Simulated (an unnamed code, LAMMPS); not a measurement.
# How settings change the result for Al2O3 with crystalline order left by the classical run (155 atoms), part 2 of 2

One fixed geometry of Al2O3 with crystalline order left by the classical run (155 atoms) is solved on a ladder of settings. A setting counts as converged where the r.m.s. difference of forces stays under 1 % of the r.m.s. force.

unnamed code; Kohn-Sham DFT, PBE, PAW (set soft_2), plane waves.

The cell: 62 Al and 93 O. The quench rate of 20 K/ps is many orders above laboratory rates. The starting topology of bonds comes from the classical model. Sampling is at Γ alone, for a cell whose shortest periodic width is 12 Å.

So far. Step 9 (Functional PBE0): Forces differ from the reference by 82 meV/Å r.m.s., 20 % of their size; the pressure by -6.6 GPa and the gap by +2.5 eV. It took 13 min and 16 cycles; the reference's time can't be set against it, since the two runs asked for unlike analyses. Step 10 (A changed input): The fault in the input: spin-orbit coupling on scalar files (hamiltonian.pseudopotentials.kind = "nc", magnetization.spin_orbit = true and magnetization.spin_polarized = true).

**12. What each setting buys**

Each row is set against the plane-wave reference (Kohn-Sham DFT, PBE, PAW (set soft_2), plane waves; r.m.s. force component 0.407 eV/Å). Energies are set beside the reference only for runs with its functional, potentials and electron count. The program adds a Pulay correction for the finite basis to its stress, so pressure follows the cutoff otherwise than in a code without one. Times are for 4 threads of Arm Neoverse V1, shared host. The reference's time includes grids, which some other runs skip.

```
                                          run  Δ force, r.m.s. (meV/Å)  share of r.m.s. force (%)  Δ energy (meV/atom)  Δ pressure (GPa)  Δ gap (eV)  cycles     time  host memory (GiB)
                                    reference                        -                          -                    -                 -           -       9     58 s                2.3
                        r2SCAN+rVV10 (500 eV)                     56.3                       13.8                    -             -6.96       0.688       9  3.3 min                5.5
                                cutoff 600 eV                    0.645                      0.158                -3.41            -0.003      7.0e-4       9     84 s                3.6
                   functional r2SCAN (500 eV)                     63.6                       15.6                    -             -6.02       0.735       9  1.7 min                4.7
                   functional r2SCAN (500 eV)                     63.6                       15.6                    -             -6.02       0.735       9  1.8 min                4.7
charge -1 (smearing 0.025 eV, spin polarised)                     24.0                       5.90                    -                 -           -      13     73 s                3.6
                              functional PBE0                     82.4                       20.2                    -             -6.59        2.48      16   13 min                6.4
```

**13. The reference in detail**

The comparisons rest on this run, so its electronic structure is set out here.

Neighbours are counted within 2.27 Å (O-Al).

Length of the force by element and coordination:

| element | coordination | atoms | mean length of the force (eV/Å) | spread | least | most |
| --- | --- | --- | --- | --- | --- | --- |
| Al | all | 62 | 0.507 | 0.210 | 0.161 | 1.22 |
| Al | 4 | 37 | 0.499 | 0.199 | 0.161 | 1.02 |
| Al | 5 | 21 | 0.519 | 0.231 | 0.265 | 1.22 |
| Al | 6 | 4 | 0.519 | 0.192 | 0.297 | 0.803 |
| O | all | 93 | 0.733 | 0.303 | 0.0715 | 1.61 |
| O | 2 | 9 | 0.986 | 0.277 | 0.429 | 1.32 |
| O | 3 | 77 | 0.686 | 0.275 | 0.0715 | 1.29 |
| O | 4 | 7 | 0.914 | 0.382 | 0.396 | 1.61 |

Löwdin charges by element and coordination (they lack the spilled electrons, 0.039 e an atom on average):

```csv
element,coordination,atoms,mean charge (e),spread,least,most
Al,all,62,1.34,0.0323,1.26,1.40
Al,4,37,1.36,0.0174,1.33,1.40
Al,5,21,1.31,0.0229,1.27,1.36
Al,6,4,1.28,0.012,1.26,1.29
O,all,93,-0.825,0.0159,-0.866,-0.792
O,2,9,-0.848,0.0117,-0.866,-0.833
O,3,77,-0.825,0.0136,-0.855,-0.792
O,4,7,-0.805,0.0076,-0.820,-0.797
```

States in the cell by windows of 1 eV, zero at the Fermi level; the larger projections on atomic orbitals stand beside the total:

```csv
from (eV),to (eV),total,O p,Al p
-14,-8,0.0,0.0,0.0
-8,-7,3.7,2.7,0.2
-7,-6,56.4,42.1,4.0
-6,-5,70.9,54.1,9.2
-5,-4,80.0,64.5,10.7
-4,-3,95.8,83.1,8.9
-3,-2,100.8,92.6,5.1
-2,-1,99.6,94.8,2.5
-1,0,49.2,47.5,0.8
0,1,1.6,1.5,0.0
1,3,0.0,0.0,0.0
3,4,2.0,0.0,0.1
4,5,0.0,0.0,0.0
```

The curve was stored every 0.10 eV, coarse against its broadening of 0.08 eV, so these counts are rough.

With fixed occupations the program's Fermi level is the highest filled level; weight inside the gap is the broadening of levels at its edges.

Between -20 and -14 eV lie 186 more states.

The levels nearest the highest filled one (over half full), pooled over k-points and spins:

```csv
level less the highest filled one (eV),occupation
-0.451,2
-0.366,2
-0.320,2
-0.229,2
-0.198,2
0,2
3.58,0
5.19,0
5.35,0
5.45,0
5.56,0
5.69,0
```

Electrostatic potential energy in the ac plane at fractional y = 0.225, with atoms of Al and O within 0.2 Å of it. With pseudopotentials it is smooth inside the atoms' cores, unlike the true potential.

Ten even steps from '0' (-28 eV) to '9' (12 eV), each cell a mean:
```
766788877788885555688755546899998
544577212889874675576677778999998
544575000799875565577799999899998
766788546999987656799999998558998
988899999999987888999999998667899
999999999999987777899999975555789
887789889999875555799999864564688
665566102899855775664599975445787
765455001899864665620179998777898
886678768999987667864589999889999
988899999999988889998778999999888
899999999998777899986556899987677
899999999975455789987667899875556
899999986764675589998632699876557
999999610155554689999400289988788
999988600167667899999721578899999
999887765799988999999986555688999
999875578999988777899974675579999
999876678999975555688775565589999
999988755899864775551037556788999
999999400299974555640027887213889
999999500399987667886566675001789
999999977889999888998755546547899
988999987788998778898647755899999
```
Columns run along a (11.6 Å; values clipped at the 3rd and 97th percentile), rows up along c (11.6 Å). Atoms in or near the plane, at fractional coordinates: Al at (0.72, 0.02), Al at (0.49, 0.92), Al at (0.48, 0.18), Al at (0.48, 0.67), Al at (0.39, 0.42), Al at (0.76, 0.25), O at (0.22, 0.90), O at (0.69, 0.38), O at (0.22, 0.65), O at (0.24, 0.12), O at (0.25, 0.36).

Valence density in the ac plane at fractional y = 0.225, with atoms of Al and O within 0.2 Å of it. It is the smooth field of the valence electrons, not physical close to the nuclei.

Ten steps, logarithmic in the rise over the least value, from '0' (0.0 e/Å³) to '9' (6.2 e/Å³), each cell a mean:
```
332223454321123322234442111110012
332236898521121111356653222221112
222246998531123212356642124553212
111135776421245432233321135765311
111112332111355532100000135664211
221111221101245432100000023333222
543223554311123222233321011111234
653236898521111112467742112222346
543246898521122113589863123443334
222234665311234323467652124554222
111112222111344322234431123443211
222110000001344321112222111222222
221100112211222222112344321112333
210002356542101222223678642112332
100013689863112222124799852123321
000013699863223332113688742234431
000012466532123443111345422345431
111112233210123332112222101233321
232222333210112222245553211222212
332223577531111002468975324554322
222124799852112112479985335887532
111014799742123332346764346898531
111112455421124432123332135676421
222111233211134432112220012332111
```
Columns run along a (11.6 Å), rows up along c (11.6 Å). Atoms in or near the plane, at fractional coordinates: Al at (0.72, 0.02), Al at (0.49, 0.92), Al at (0.48, 0.18), Al at (0.48, 0.67), Al at (0.39, 0.42), Al at (0.76, 0.25), O at (0.22, 0.90), O at (0.69, 0.38), O at (0.22, 0.65), O at (0.24, 0.12), O at (0.25, 0.36).

Forces differ by site in this geometry: O atoms with 2 neighbours bear 0.99 eV/Å on average, against 0.69 eV/Å for those with 3. Mean Löwdin charges: Al +1.34, O -0.83 e (they miss 0.82 % of the electrons, so they add up to more than the cell's charge).

**14. Distances and neighbours**

Bonds and neighbours are counted at the geometry of the runs.

Density 3.36 g/cm³, 10.08 Å³ an atom.

Pair distribution functions g(r), in bins of 0.1 Å:

| r (Å) | total | O-O | O-Al | Al-Al |
| --- | --- | --- | --- | --- |
| 1.55 | 0.00 | 0.00 | 0.00 | 0.00 |
| 1.65 | 0.07 | 0.00 | 0.15 | 0.00 |
| 1.75 | 3.45 | 0.00 | 7.19 | 0.00 |
| 1.85 | 3.37 | 0.00 | 7.02 | 0.00 |
| 1.95 | 1.00 | 0.00 | 2.07 | 0.00 |
| 2.05 | 0.32 | 0.00 | 0.67 | 0.00 |
| 2.15 | 0.20 | 0.00 | 0.42 | 0.00 |
| 2.25 | 0.08 | 0.00 | 0.17 | 0.00 |
| 2.35 | 0.21 | 0.05 | 0.39 | 0.00 |
| 2.45 | 0.17 | 0.24 | 0.18 | 0.00 |
| 2.55 | 0.60 | 1.41 | 0.20 | 0.00 |
| 2.65 | 0.97 | 2.11 | 0.37 | 0.18 |
| 2.75 | 1.79 | 4.36 | 0.29 | 0.51 |
| 2.85 | 1.73 | 3.62 | 0.34 | 1.67 |
| 2.95 | 1.69 | 2.58 | 0.49 | 3.24 |
| 3.05 | 1.30 | 1.74 | 0.35 | 3.20 |
| 3.15 | 1.24 | 1.25 | 0.65 | 2.99 |
| 3.25 | 1.09 | 0.93 | 0.84 | 2.21 |
| 3.35 | 1.12 | 0.79 | 1.08 | 2.02 |
| 3.45 | 1.12 | 0.75 | 1.26 | 1.52 |
| 3.55 | 0.89 | 0.41 | 1.22 | 0.98 |
| 3.65 | 1.03 | 0.73 | 1.38 | 0.68 |
| 3.75 | 0.80 | 0.35 | 1.24 | 0.46 |
| 3.85 | 0.80 | 0.19 | 1.37 | 0.44 |
| 3.95 | 0.79 | 0.22 | 1.29 | 0.58 |
| 4.05 | 0.70 | 0.30 | 1.04 | 0.59 |
| 4.15 | 0.96 | 0.38 | 1.54 | 0.53 |
| 4.25 | 0.94 | 0.40 | 1.41 | 0.72 |
| 4.35 | 0.98 | 0.48 | 1.38 | 0.89 |
| 4.45 | 1.08 | 1.02 | 1.31 | 0.56 |
| 4.55 | 1.19 | 1.22 | 1.19 | 1.16 |
| 4.65 | 1.00 | 1.18 | 0.94 | 0.75 |
| 4.75 | 0.99 | 1.35 | 0.80 | 0.75 |
| 4.85 | 1.08 | 1.41 | 0.96 | 0.66 |
| 4.95 | 0.91 | 1.24 | 0.59 | 1.11 |
| 5.05 | 0.97 | 1.28 | 0.75 | 0.94 |
| 5.15 | 0.93 | 1.38 | 0.64 | 0.78 |
| 5.25 | 0.95 | 1.30 | 0.65 | 1.10 |
| 5.35 | 1.02 | 1.51 | 0.69 | 0.93 |
| 5.45 | 1.04 | 1.48 | 0.60 | 1.39 |
| 5.55 | 1.20 | 1.81 | 0.75 | 1.20 |
| 5.65 | 1.10 | 1.47 | 0.77 | 1.28 |
| 5.75 | 1.10 | 1.07 | 1.00 | 1.47 |

Bonds by pair of elements; cutoffs follow the first minimum of g(r), held within bounds set by covalent radii, and pairs that aren't listed don't count as bonded:

```
pair A-B  cutoff (Å)  bonds  mean length (Å)  spread (Å)  shortest (Å)  B about A  A about B
    O-Al        2.27    277             1.85       0.104          1.69       2.98       4.47
```

How many atoms have how many bonded neighbours:

| element | mean | 2 | 3 | 4 | 5 | 6 |
| --- | --- | --- | --- | --- | --- | --- |
| Al | 4.47 | 0 | 0 | 37 | 21 | 4 |
| O | 2.98 | 9 | 77 | 7 | 0 | 0 |

Bond angles (no mean is given where the spread exceeds 20°):

```csv
angle,count,mean (°),spread (°)
O-Al-O,492,-,-
Al-O-Al,282,117,16.8
```

Oxygen atoms by the number of network formers (Si, P, Ge, B, Al, As, Ga) bound to them:

```
network formers bound to O  O atoms  per cent
                         0        0         0
                         1        0         0
                         2        9       9.7
                         3       77      82.8
                         4        7       7.5
```

Network units: each former by its oxygen neighbours and how many of them bridge to another former:

```csv
former,O neighbours,bridging O,atoms
Al,4,4,37
Al,5,5,21
Al,6,6,4
```

Bond length by coordination (bonds to H left out):

```csv
element,coordination,atoms,mean bond length (Å)
Al,4,37,1.79
Al,5,21,1.90
Al,6,4,1.95
O,2,9,1.74
O,3,77,1.84
O,4,7,1.95
```

Rings of the network by King's shortest-path rule, up to 12 atoms, one path for each pair of neighbours; H, halogens, alkali and alkaline-earth atoms are left out, and the last column divides by all other atoms, bonded or not:

```csv
ring size (atoms),rings,per network atom
4,26,0.168
6,95,0.613
8,132,0.852
10,25,0.161
12,2,0.013
```

First main peaks of g(r), for some of the pairs, lie near 2.8 Å (O-O) and 1.8 Å (O-Al). With the cutoffs above, 60 % of Al atoms have 4 and 83 % of O atoms have 3 bonded neighbours. 10 % of the oxygens bridge two formers (Al) and 0 % are non-bridging; 83 % join three; 8 % join four. The commonest Al unit has 4 oxygens, 4 of them shared with other formers (37 of 62 atoms). Bonds at O atoms with 2 neighbours average 1.74 Å, against 1.95 Å at those with 4. Rings of 8 atoms are the most common (47 % of those counted); sizes run from 4 to 12, where the search stops.

Local excerpt of 10 atoms (numbers count through the whole input) about O107, which has 2 bonded neighbours where the commonest count for O is 3; x, y, z are measured from there.

```csv
atom,x,y,z,distance (Å),bonds,Löwdin charge (e),Fx,Fy,Fz (eV/Å)
O107,0.00,0.00,0.00,0.00,2,-0.84,-0.20,0.74,0.76
Al10,-0.93,-0.22,-1.44,1.73,4,1.33,0.07,-0.63,-0.50
Al17,1.40,-0.54,0.91,1.76,5,1.28,0.02,-0.53,-0.14
Al13,-1.15,0.64,1.98,2.37,4,1.34,-0.64,-0.10,-0.12
O110,-2.49,0.61,0.85,2.70,3,-0.83,-0.02,-0.28,-0.28
O66,2.18,1.28,0.98,2.71,3,-0.81,-0.41,-0.47,-0.22
O81,-1.47,-1.93,-1.27,2.74,3,-0.84,0.10,-0.18,0.69
O113,0.59,-2.51,0.98,2.75,3,-0.81,0.07,1.07,0.72
O102,2.54,-0.97,-0.67,2.80,3,-0.80,-0.05,0.77,0.28
O64,0.05,-0.37,2.77,2.80,3,-0.81,0.46,-0.52,0.00
```

The column of bonds counts only the pairs O-Al within 2.27 Å; other neighbours, such as metal atoms beside each other in a compound, aren't counted, and periodic images can show an atom twice.

**15. Results**

```json
{
  "free energy per atom": "-556.8200 eV/atom",
  "pressure": "1.652 GPa",
  "r.m.s. force component": "0.4072 eV/Å",
  "gap (highest filled to lowest empty level)": "3.58 eV",
  "wall time of the 7 DFT runs": "23 min"
}
```

What this shows: Tightening the reference moves its forces by 0.16 % with a cutoff of 600 eV, within the tolerance. No finished run tests a denser k-mesh on its own, so convergence there is open. Among the changes of functional, dispersion, potentials or spin set against this reference, functional PBE0 moves the forces most, by 82 meV/Å r.m.s. (20 %). The gap changes by +2.48 eV with PBE0.

The highest filled and lowest empty levels differ by 3.58 eV (at Γ alone); a semilocal functional tends to put such gaps too low. In a disordered cell it changes from sample to sample, and tail or defect levels can set it. Forces differ by site in this geometry: O atoms with 2 neighbours bear 0.99 eV/Å on average, against 0.69 eV/Å for those with 3. With the cutoffs above, 60 % of Al atoms have 4 and 83 % of O atoms have 3 bonded neighbours. 10 % of the oxygens bridge two formers (Al) and 0 % are non-bridging; 83 % join three; 8 % join four.

What to keep in mind: In the spin-polarised runs the search for a state of lower energy was switched off. The geometry was minimised with a classical potential after classical dynamics and isn't relaxed at this level: its force components are 0.41 eV/Å r.m.s. The stress is far from hydrostatic: its diagonal is 5.2, 0.8, -1.0 GPa, compression counted positive. The pressure of 1.7 GPa belongs to a cell and atoms that aren't relaxed at this level. Charged cells carry a uniform neutralising background, with no correction for images.

Calculation beside experiment:

```
            quantity  measured  this cell  difference  method of the measurement
number of O about Al      4.73       4.47      -5.5 %               27Al MAS NMR
```

The cell differs from the measured neighbour counts by up to 5.5 %. The network comes from the model that made the cell; DFT did not move the atoms, so distances and counts test that model. Our coordination numbers hang on a cutoff, and experiments count neighbours in their own ways.

[Logs are printed without paths, hosts, clocks, repeated set-up lines and the standing remarks that a program may print on its own settings, such as how far it seeks lower states.]

[Hosts, paths, dates, database ids (printed as entryN), source tags and the programs' standing remarks are cut or masked in the printed files.]
